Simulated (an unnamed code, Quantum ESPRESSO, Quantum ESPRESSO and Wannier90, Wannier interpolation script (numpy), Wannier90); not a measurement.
# Spin Hall response of 1T TaS2 monolayer

Wanted: a Wannier model of 1T TaS2 monolayer with spin–orbit coupling and its spin Hall conductivity.

Program: Quantum ESPRESSO and Wannier90. Level of theory: PBE, plane waves, spinors with spin–orbit coupling; Wannier interpolation. Results are calculated unless marked as measured.

## 1. The structure

The cell holds 3 atoms: 1 Ta and 2 S. Its edges and angles: a = 3.773 Å, b = 3.773 Å, c = 16.170 Å, α = 90.0°, β = 90.0°, γ = 120.0°. own sheet built from covalent radii, 13 A of vacuum; start for a relaxation. Vacuum lies along c.

 

## 2. Coarse relaxation

The built sheet is only a guess, so atoms and in-plane cell are relaxed first, cheaply: no spin–orbit coupling and a coarse mesh. The height of the cell is held.

input.yaml reads:

```yaml
crystal:
  lattice:
    - [3.773, 0.0, 0.0]
    - [-1.8865, 3.267514, 0.0]
    - [0.0, 0.0, 16.17]
  atoms:
    - { symbol: Ta, position: [0.0, 0.0, 0.5] }
    - { symbol: S, position: [0.33333333, 0.66666667, 0.59813068] }
    - { symbol: S, position: [0.66666667, 0.33333333, 0.40186932] }
kpoints:
  mp_grid: { grid: [5, 5, 1] }
scf:
  occupations: { method: fermi_dirac, width: 0.05 }
  max_iter: 100
hamiltonian:
  xc: pbe
relax:
  adjacent_minimum: "off"
  f_tol: 0.05
  max_steps: 40
  cell: { fix: [c, alpha, beta] }
```

Started as:

```
$ dft run input.yaml --threads 4 --pin off --max-ram 10240MiB --backend cpu --events-out ev --progress --plain --runs-dir out
```

Numbers of over 12 decimals in the logs are rounded to 6 here.

The log of the run:

```text
Engine: dft, x86_64-unknown-linux-gnu
Pseudopotentials: kind: paw
Pseudopotential: Ta, paw, valence charge 13, recommended cutoff 420 eV (normal), Ta.paw
Pseudopotential: S, paw, valence charge 6, recommended cutoff 420 eV (normal), S.paw
Functional definition: PBE
  parameter kappa = 0.804
  parameter beta = 0.066725
  exchange = pbe_x(kappa = kappa, mu = beta*pi^2/3)
[...]
F+E_penalty+E_count = -11739.52692408 eV   max|allowed force component| = 5.926e-4 eV/Å   (the final SCF, on the basis selected at the relaxed cell)
  cell:  # Å, volume = 161.4732 Å³
    - [3.395704, 0, 0]
    - [-1.697852, 2.940766, 0]
    - [0, 0, 16.17]
  atoms:
    - { symbol: Ta, position: [0, 0, 0.5] }
    - { symbol: S, position: [0.333333, 0.666667, 0.593912] }
    - { symbol: S, position: [0.666667, 0.333333, 0.406088] }
[key lines of the parts left out:]
SCF converged after 5 iterations
Free energy (F): -11739.526924 eV
Fermi energy:    0.548208 eV
P = ⅓ Tr σ = -0.0035 GPa (-0.035 kbar)
```

The job ended after 3.7 s (4 threads of Intel Xeon Platinum 8559C (Emerald Rapids), shared host; peak memory 0.49 GiB).

Step by step:

| step | energy less that of the first step (eV) | largest force component (eV/Å) | pressure (GPa) | volume (Å³) |
| --- | --- | --- | --- | --- |
| 1 | 0.0000 | 2.3147 | -7.07 | 199.35 |
| 2 | -0.8639 | 0.0587 | -2.95 | 189.73 |
| 3 | -1.2157 | 0.4702 | -0.36 | 171.25 |
| 4 | -1.2796 | 0.2323 | 0.09 | 157.95 |
| 5 | -1.2919 | 0.0176 | -0.03 | 161.93 |
| 6 | -1.2921 | 0.0009 | 0.00 | 161.47 |
| 7* | -1.2912 | 0.0006 | 0.00 | 161.47 |

Relaxation steps marked * repeat the geometry before them on a plane-wave basis chosen anew for their cell, so energy and pressure can jump there.

The run keeps the 12 symmetry operations that it works with, so distortions that break them were not tested.

| cell as run | before | after | change |
| --- | --- | --- | --- |
| a (Å) | 3.773 | 3.396 | -10.0 % |
| b (Å) | 3.773 | 3.396 | -10.0 % |

The atoms that moved most (Å, along periodic axes as changes of fractional coordinates times the final cell, across vacuum about the mean position):

| atom | dx | dy | dz | length |
| --- | --- | --- | --- | --- |
| S2 | 0.000 | 0.000 | -0.068 | 0.068 |
| S3 | 0.000 | 0.000 | 0.068 | 0.068 |

The relaxed structure:

```xyz
3
Lattice="3.3957 0.0000 0.0000 -1.6979 2.9408 0.0000 0.0000 0.0000 16.1700" Properties=species:S:1:pos:R:3
Ta    0.0000    0.0000    8.0850
S     0.0000    1.9605    9.6036
S     1.6979    0.9803    6.5664
```

## 3. Relaxation

A finer mesh and a tighter force limit finish the relaxation; a new start also renews the basis for the changed cell.

input.yaml reads:

```yaml
crystal:
  lattice:
    - [3.3957041819, 0.0, 0.0]
    - [-1.697852091, 2.9407660853, 0.0]
    - [0.0, 0.0, 16.17]
  atoms:
    - { symbol: Ta, position: [0.0, 0.0, 0.5] }
    - { symbol: S, position: [0.3333333333, 0.6666666667, 0.5939117012] }
    - { symbol: S, position: [0.6666666667, 0.3333333333, 0.4060882988] }
kpoints:
  mp_grid: { grid: [8, 8, 1] }
scf:
  occupations: { method: fermi_dirac, width: 0.05 }
  max_iter: 100
hamiltonian:
  xc: pbe
relax:
  adjacent_minimum: "off"
  f_tol: 0.01
  max_steps: 60
  cell: { fix: [c, alpha, beta] }
```

The log of the run:

```text
[...]
Crystal: 3 atoms, lattice volume = 161.473 Å³
Basis set: ecut = 420 eV, 3163 PW (Γ), exchange–correlation on 48×48×240 points (8 copies of the dense FFT grid, shifted against one another)
Bands: 17, of which v1, the nominal top of the filled ones, is band 13 counted from 1 (12 counted from 0)
Symmetry: 12 space group operations
[...]
k-points: 10 of 64
[...]
-0.000000       0.000000       0.010354
  P = ⅓ Tr σ = -0.0215 GPa (-0.215 kbar)
--- Relaxed structure (3 steps of the walk, 2 accepted, 1 SCFs on fresh bases) ---
[...]
cell:  # Å, volume = 160.1911 Å³
    - [3.382197, 2.8752811499394467e-11, 0]
    - [-1.691098, 2.929068, 0]
    - [0, 0, 16.17]
  atoms:
    - { symbol: Ta, position: [0, 0, 0.5] }
    - { symbol: S, position: [0.333333, 0.666667, 0.594752] }
    - { symbol: S, position: [0.666667, 0.333333, 0.405248] }
[key lines of the parts left out:]
SCF converged after 4 iterations
Free energy (F): -11739.477818 eV
Fermi energy:    0.497541 eV
```

The job ended after 1.6 s (4 threads; peak memory 0.48 GiB; 4.8 s of CPU time).

Step by step:

| step | energy less that of the first step (eV) | largest force component (eV/Å) | pressure (GPa) | volume (Å³) |
| --- | --- | --- | --- | --- |
| 1 | 0.0000 | 0.1192 | 0.02 | 161.47 |
| 2 | -0.0001 | 0.1524 | -0.12 | 158.85 |
| 3 | -0.0025 | 0.0034 | -0.02 | 160.19 |
| 4* | -0.0024 | 0.0034 | -0.02 | 160.19 |

Relaxation steps marked * repeat the geometry before them on a plane-wave basis chosen anew for their cell, so energy and pressure can jump there. Relaxation step 2 was tried and not accepted.

Forces are held to the 12 operations that the run works with; a distortion that breaks them can't arise in this run.

| cell as run | before | after | change |
| --- | --- | --- | --- |
| a (Å) | 3.396 | 3.382 | -0.4 % |
| b (Å) | 3.396 | 3.382 | -0.4 % |

The atoms that moved most (Å, along periodic axes as changes of fractional coordinates times the final cell, across vacuum about the mean position):

| atom | dx | dy | dz | length |
| --- | --- | --- | --- | --- |
| S2 | 0.000 | 0.000 | 0.014 | 0.014 |
| S3 | 0.000 | 0.000 | -0.014 | 0.014 |

The relaxed structure:

```xyz
3
Lattice="3.3822 0.0000 0.0000 -1.6911 2.9291 0.0000 0.0000 0.0000 16.1700" Properties=species:S:1:pos:R:3
Ta    0.0000    0.0000    8.0850
S     0.0000    1.9527    9.6171
S     1.6911    0.9764    6.5529
```

The relaxations use PAW potentials, the runs below norm-conserving ones.

## 4. The state with spin–orbit coupling

Without spin–orbit coupling the spin Hall conductivity of a non-magnetic crystal vanishes, so the run uses two-component states. It also sets the energy scale for the windows of the Wannier step.

scf.in reads:

```
&control
  calculation = 'scf', prefix = 'w', outdir = './tmp', pseudo_dir = './pseudo'
/
&system
  ibrav = 0, nat = 3, ntyp = 2
  ecutwfc = 59
  occupations = 'smearing', smearing = 'fd', degauss = 0.003675
  nbnd = 39
  noncolin = .true., lspinorb = .true.
/
&electrons
  conv_thr = 1e-09, mixing_beta = 0.1, mixing_mode = 'plain', electron_maxstep = 100
/
CELL_PARAMETERS angstrom
 3.38219653 0.00000000 0.00000000
 -1.69109827 2.92906812 -0.00000000
 0.00000000 -0.00000000 16.17000000
ATOMIC_SPECIES
 Ta 1.0 Ta.upf
 S 1.0 S.upf
ATOMIC_POSITIONS crystal
 Ta 0.00000000 -0.00000000 0.50000000
 S 0.33333333 0.66666667 0.59475214
 S 0.66666667 0.33333333 0.40524786
K_POINTS automatic
 7 7 1 0 0 0
```

Started as:

```
$ OMP_NUM_THREADS=1 mpirun -n 4 pw.x -nk 4 -in scf.in > scf.out
```

The log of the run:

```text
[excerpt: banner, timings and solver notes left out]
Program PWSCF v.7.5 starts
     bravais-lattice index     =            0
     lattice parameter (alat)  =       6.3914  a.u.
     unit-cell volume          =    1081.0230 (a.u.)^3
     number of atoms/cell      =            3
     number of atomic types    =            2
     number of electrons       =        25.00
     number of Kohn-Sham states=           39
     kinetic-energy cutoff     =      59.0000  Ry
     charge density cutoff     =     236.0000  Ry
     scf convergence threshold =      1.0E-09
     mixing beta               =       0.1000
     number of iterations used =            8  plain     mixing
     Exchange-correlation= PBE
                           (   1   4   3   4   0   0   0)
     Non magnetic calculation with spin-orbit
     celldm(1)=   6.391425  celldm(2)=   0.000000  celldm(3)=   0.000000
     celldm(4)=   0.000000  celldm(5)=   0.000000  celldm(6)=   0.000000
     crystal axes: (cart. coord. in units of alat)
               a(1) = (   1.000000   0.000000   0.000000 )
               a(2) = (  -0.500000   0.866025  -0.000000 )
               a(3) = (   0.000000  -0.000000   4.780917 )
     reciprocal axes: (cart. coord. in units 2 pi/alat)
               b(1) = (  1.000000  0.577350  0.000000 )
               b(2) = ( -0.000000  1.154701  0.000000 )
               b(3) = ( -0.000000  0.000000  0.209165 )
     PseudoPot. # 1 for Ta read from file:
     ./pseudo/Ta.upf
     Pseudo is Norm-conserving + core correction, Zval = 13.0
     Generated using ONCVPSP code by D. R. Hamann
     PseudoPot. # 2 for S  read from file:
     ./pseudo/S.upf
     Pseudo is Norm-conserving + core correction, Zval =  6.0
     Generated using ONCVPSP code by D. R. Hamann
     atomic species   valence    mass     pseudopotential
     Ta               13.00     1.00000     Ta( 1.00)
     S                 6.00     1.00000     S ( 1.00)
     12 Sym. Ops., with inversion, found
   Cartesian axes
     site n.     atom                  positions (alat units)
         1        Ta     tau(   1) = (   0.0000000   0.0000000   2.3904584  )
         2        S      tau(   2) = (  -0.0000000   0.5773503   2.8434605  )
         3        S      tau(   3) = (   0.5000000   0.2886751   1.9374563  )
     number of k points=     8  Fermi-Dirac smearing, width (Ry)=  0.0037
                       cart. coord. in units 2pi/alat
        k(    1) = (   0.0000000   0.0000000   0.0000000), wk =   0.0204082
[... cut ...]
   -13.3300 -13.3300 -12.5724 -12.5724  -4.6988  -4.6988  -4.4522  -4.4522
    -3.5991  -3.5991  -2.7496  -2.7496  -2.2657  -2.2657  -1.3954  -1.3954
     0.7870   0.7870   1.2968   1.2968   2.5447   2.5447   3.9856   3.9856
     4.3918   4.3918   6.1583   6.1583   6.6157   6.6157   7.4495
          k = 0.1429 0.4124 0.0000 (  8290 PWs)   bands (ev):
   -68.2021 -68.2021 -41.1028 -41.1028 -32.5096 -32.5096 -32.3519 -32.3519
   -12.6902 -12.6902 -12.3911 -12.3911  -5.1905  -5.1905  -4.5432  -4.5432
    -3.6300  -3.6300  -3.3596  -3.3596  -2.6434  -2.6434  -2.0105  -2.0105
     0.5963   0.5963   1.9154   1.9154   3.2339   3.2339   4.0649   4.0649
     5.5659   5.5659   6.6856   6.6856   7.1548   7.1548   7.5557
          k = 0.1429 0.5774 0.0000 (  8284 PWs)   bands (ev):
   -68.2002 -68.2002 -41.1112 -41.1112 -32.5451 -32.5451 -32.3542 -32.3542
   -12.5698 -12.5698 -12.0748 -12.0748  -5.8500  -5.8500  -4.4241  -4.4241
    -3.6274  -3.6274  -3.3271  -3.3271  -2.7268  -2.7268  -2.2994  -2.2994
     0.4402   0.4402   2.6904   2.6904   3.1656   3.1656   4.4531   4.4531
     5.4782   5.4782   6.3871   6.3871   6.8831   6.8831   8.5550
          k = 0.2857 0.4949 0.0000 (  8326 PWs)   bands (ev):
   -68.1997 -68.1997 -41.1131 -41.1131 -32.5395 -32.5395 -32.3703 -32.3703
   -12.3506 -12.3506 -12.2122 -12.2122  -5.1911  -5.1911  -4.6634  -4.6634
    -4.0735  -4.0735  -3.3082  -3.3082  -3.0900  -3.0900  -2.5831  -2.5831
     1.5327   1.5327   1.8324   1.8324   2.9045   2.9045   4.2462   4.2462
     5.5821   5.5821   6.9197   6.9197   7.9290   7.9291   8.2054
     the Fermi energy is     0.5443 ev
!    total energy              =    -174.83784661 Ry
     estimated scf accuracy    <          1.0E-11 Ry
     smearing contrib. (-TS)   =      -0.00214901 Ry
     internal energy E=F+TS    =    -174.83569760 Ry
     The total energy is F=E-TS. E is the sum of the following terms:
     one-electron contribution =    -657.39602544 Ry
     hartree contribution      =     328.79890684 Ry
     xc contribution           =     -42.36232827 Ry
     ewald contribution        =     196.12374927 Ry
     convergence has been achieved in  16 iterations
     XML data file, charge density, pseudopotentials, collected wavefunctions
     Called by init_run:
     Called by electrons:
     Called by c_bands:
     Called by *egterg:
     Called by h_psi:
     General routines
     Parallel routines
=------------------------------------------------------------------------------=
   JOB DONE.
=------------------------------------------------------------------------------=
=------------------------------------------------------------------------------=
   JOB DONE.
=------------------------------------------------------------------------------=
```

This step gave:

- Fermi energy: 0.5443 eV

The run, held to time reversal, converged; its Fermi energy lies at 0.54 eV on this program's zero.

## 5. States along a path

A path that lies mostly off the mesh serves as the test of the interpolation.

bands.in reads:

```
&control
  calculation = 'bands', prefix = 'w', outdir = './tmp', pseudo_dir = './pseudo', verbosity = 'low'
/
&system
  ibrav = 0, nat = 3, ntyp = 2
  ecutwfc = 59
  occupations = 'smearing', smearing = 'fd', degauss = 0.003675
  nbnd = 39
  noncolin = .true., lspinorb = .true.
/
&electrons
  conv_thr = 1e-09, mixing_beta = 0.1, mixing_mode = 'plain', electron_maxstep = 100, diago_full_acc = .true.
/
CELL_PARAMETERS angstrom
 3.38219653 0.00000000 0.00000000
 -1.69109827 2.92906812 -0.00000000
 0.00000000 -0.00000000 16.17000000
ATOMIC_SPECIES
 Ta 1.0 Ta.upf
 S 1.0 S.upf
ATOMIC_POSITIONS crystal
 Ta 0.00000000 -0.00000000 0.50000000
 S 0.33333333 0.66666667 0.59475214
 S 0.66666667 0.33333333 0.40524786
K_POINTS crystal_b
4
 0.00000000 0.00000000 0.00000000 10
 0.50000000 -0.00000000 0.00000000 10
 0.33333333 0.33333333 -0.00000000 10
 0.00000000 0.00000000 0.00000000 10
```

Started as:

```
$ OMP_NUM_THREADS=1 mpirun -n 4 pw.x -nk 4 -in bands.in > bands.out
```

The log of the run:

```text
[excerpt: banner, timings and solver notes left out]
[banner, memory and clock lines left out]
     bravais-lattice index     =            0
     lattice parameter (alat)  =       6.3914  a.u.
     unit-cell volume          =    1081.0230 (a.u.)^3
     number of atoms/cell      =            3
     number of atomic types    =            2
     number of electrons       =        25.00
     number of Kohn-Sham states=           39
     kinetic-energy cutoff     =      59.0000  Ry
     charge density cutoff     =     236.0000  Ry
     Exchange-correlation= PBE
[...]
4.4779   4.4779   4.9743   4.9743   5.4208   5.4208   6.1406
          k = 0.0000 0.0000 0.0000 (  8313 PWs)   bands (ev):
   -68.2119 -68.2119 -41.0596 -41.0596 -32.3505 -32.3505 -32.3092 -32.3092
   -14.1176 -14.1176 -12.6693 -12.6693  -5.6205  -5.6205  -3.3510  -3.3510
    -3.2600  -3.2600  -2.0768  -2.0768  -0.3289  -0.3289  -0.1975  -0.1975
     0.5663   0.5663   0.6546   0.6546   1.0748   1.0748   4.4806   4.4806
     4.5191   4.5191   4.8642   4.8642   5.3336   5.3336   6.0062
     XML data file, pseudopotentials, collected wavefunctions
```

## 6. Non-self-consistent run

This interface needs every point of a uniform mesh, without symmetry, and many empty states for the outer window.

nscf.in reads:

```
&control
  calculation = 'nscf', prefix = 'w', outdir = './tmp', pseudo_dir = './pseudo', verbosity = 'low'
/
&system
  ibrav = 0, nat = 3, ntyp = 2
  ecutwfc = 59
  occupations = 'smearing', smearing = 'fd', degauss = 0.003675
  nbnd = 102
  noncolin = .true., lspinorb = .true.
  nosym = .true., noinv = .true.
/
&electrons
  conv_thr = 1e-09, mixing_beta = 0.1, mixing_mode = 'plain', electron_maxstep = 100, diago_full_acc = .true.
/
CELL_PARAMETERS angstrom
 3.38219653 0.00000000 0.00000000
 -1.69109827 2.92906812 -0.00000000
 0.00000000 -0.00000000 16.17000000
ATOMIC_SPECIES
 Ta 1.0 Ta.upf
 S 1.0 S.upf
ATOMIC_POSITIONS crystal
 Ta 0.00000000 -0.00000000 0.50000000
 S 0.33333333 0.66666667 0.59475214
 S 0.66666667 0.33333333 0.40524786
K_POINTS crystal
25
 0.0000000000 0.0000000000 0.0000000000 0.04000000
 0.0000000000 0.2000000000 0.0000000000 0.04000000
 0.0000000000 0.4000000000 0.0000000000 0.04000000
 ... (the rest of the uniform mesh)
```

Started as:

```
$ OMP_NUM_THREADS=1 mpirun -n 4 pw.x -nk 4 -in nscf.in > nscf.out
```

The log of the run:

```text
[excerpt: banner, timings and solver notes left out]
[banner, memory and clock lines left out]
     bravais-lattice index     =            0
     lattice parameter (alat)  =       6.3914  a.u.
     unit-cell volume          =    1081.0230 (a.u.)^3
     number of atoms/cell      =            3
     number of atomic types    =            2
     number of electrons       =        25.00
     number of Kohn-Sham states=          102
     kinetic-energy cutoff     =      59.0000  Ry
     charge density cutoff     =     236.0000  Ry
[...]
14.5624  14.5624  14.7162  14.7162  15.1952  15.1952  15.5597  15.5597
    15.6808  15.6808  15.7084  15.7084  16.2362  16.2362  17.0100  17.0100
    17.7958  17.7958  18.0161  18.0161  18.7427  18.7427  19.2809  19.2809
    19.4296  19.4296  19.9334  19.9334  19.9473  19.9473  20.5921  20.5921
    20.7571  20.7571  22.2005  22.2005  22.3808  22.3808
     the Fermi energy is     0.5495 ev
     (compare with:     0.5443 eV, computed in scf)
     XML data file, pseudopotentials, collected wavefunctions
```

Hardware: 4 MPI ranks.

## 7. Overlaps, projections and spin matrices

Overlaps between neighbouring points give spreads and the position operator; the spin matrices serve the spin current.

pw2wan.in reads:

```
&inputpp
  outdir = './tmp', prefix = 'w', seedname = 'w'
  write_mmn = .true., write_amn = .true., write_spn = .true., spn_formatted = .true.
/
```

Started as:

```
$ OMP_NUM_THREADS=1 mpirun -n 4 pw2wannier90.x -in pw2wan.in > pw2wannier90.out
```

The log of the run:

```text
[excerpt: banner, timings and solver notes left out]
[banner, memory and clock lines left out]
     Reading nscf_save data
     ./tmp/w.save/
     IMPORTANT: XC functional enforced from input :
     Exchange-correlation= PBE
                           (   1   4   3   4   0   0   0)
     Any further DFT definition will be discarded
     Please, verify this is what you really want
     Reading collected, re-writing distributed wavefunctions
      Spin CASE ( non-collinear )
  Wannier mode is: standalone
  -----------------
  *** Reading nnkp
  -----------------
[...]
0.000000    0.000000    2.390458  2  1  1    1.000000
[... cut ...]
  *** Compute  A projections
  Number of local k points =       25
  AMN calculated
  ---------------
  *** Compute  M
  ---------------
  Number of local k points =       25
  MMN calculated
  ------------------
  *** Compute  Spin
  ------------------
  Number of local k points =       25
  SPIN calculated
  *** Orbital terms are not computed
  *** SHC terms are not computed
  ----------------
  *** Write bands
  ----------------
  *** Plot info is not printed
  *** Parity info is not printed
  ------------
  *** Stop pp
  ------------
     Internal routines:
     Internal routines:
```

Hardware: 4 MPI ranks.

(Part 1 of 2 ends here.)

[Logs and program files are shortened in this print: banners, set-up blocks, solver, clock and traceback lines can be left out without a mark of their own.]

[Logs are printed without paths, hosts, clocks, repeated set-up lines and the standing remarks that a program may print on its own settings, such as how far it seeks lower states.]

[Hosts, paths, dates, database ids (printed as entryN), source tags and the programs' standing remarks are cut or masked in the printed files.]

[Where a cell is said to come from a database of computed structures, the database is the Materials Project.]

[Lattice constants of own cells that a recipe calls measured were typed without a cited source.]
